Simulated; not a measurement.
**What do other settings change for Be(10-11) slab (100 atoms)?**

The cell holds 100 atoms: 100 Be. Its edges and angles: a = 11.430 Å, b = 8.502 Å, c = 20.376 Å, α = 90.0°, β = 90.0°, γ = 105.6°. It derives from Be (hcp). Hcp Be (a = 2.286 Å, c = 3.584 Å), (10-11) slab of 5 repeat layers, 5 x 2 surface cells, 12 Å of vacuum; atoms within 2.6 Å of the bottom held; not relaxed, displaced by a Gaussian of 0.02 Å. Vacuum lies along c.

Geometry: as in the input.

Reference run: Kohn-Sham DFT, PBE, PAW (set soft_2), plane waves, cutoff 420 eV, k-mesh 2×2×1, fermi-dirac smearing of 0.1 eV.

| Item | Value |
| --- | --- |
| r.m.s. force component | 0.2334 eV/Å |
| spacing of highest filled and lowest empty level | 0.0887 eV |
| SCF cycles | 9 |
| time | 31 min on 4 threads of Arm Neoverse N1, shared host |

Q: Estimate how much each variant changes the results, and its time and memory.
- isolated slab (cell lengthened by the program)
- k-mesh 3×3×1
- functional RPBE
- Γ point alone

Each row is set against the plane-wave reference (Kohn-Sham DFT, PBE, PAW (set soft_2), plane waves; r.m.s. force component 0.233 eV/Å). Energies are set beside the reference only for runs with its functional, potentials and electron count. Times are for 4 threads of Arm Neoverse N1, shared host. The reference's time includes Bader charges and grids, which some other runs skip.

```
                                           run  Δ force, r.m.s. (meV/Å)  share of r.m.s. force (%)  Δ energy (meV/atom)  cycles     time  host memory (GiB)
                                     reference                        -                          -                    -       9   31 min                6.6
isolated slab (cell lengthened by the program)                    0.067                     0.0285               0.0015       8  5.4 min                6.2
                                  k-mesh 3×3×1                     16.2                       6.95               -0.624       9  4.6 min                5.6
                               functional RPBE                     31.8                       13.6                    -       9  2.2 min                6.6
                                 Γ point alone                     84.7                       36.3                -36.3       9     33 s                1.6
```

The change to functional RPBE moves the forces by 32 meV/Å r.m.s. (14 %). Among numerical settings the force difference runs from 16 meV/Å (k-mesh 3×3×1) to 85 meV/Å (Γ point alone). The tighter setting k-mesh 3×3×1 moves forces by 7.0 %, so the reference isn't converged in that respect. 

[Logs are printed without paths, hosts, clocks, repeated set-up lines and the standing remarks that a program may print on its own settings, such as how far it seeks lower states.]

[Hosts, paths, dates, database ids (printed as entryN), source tags and the programs' standing remarks are cut or masked in the printed files.]
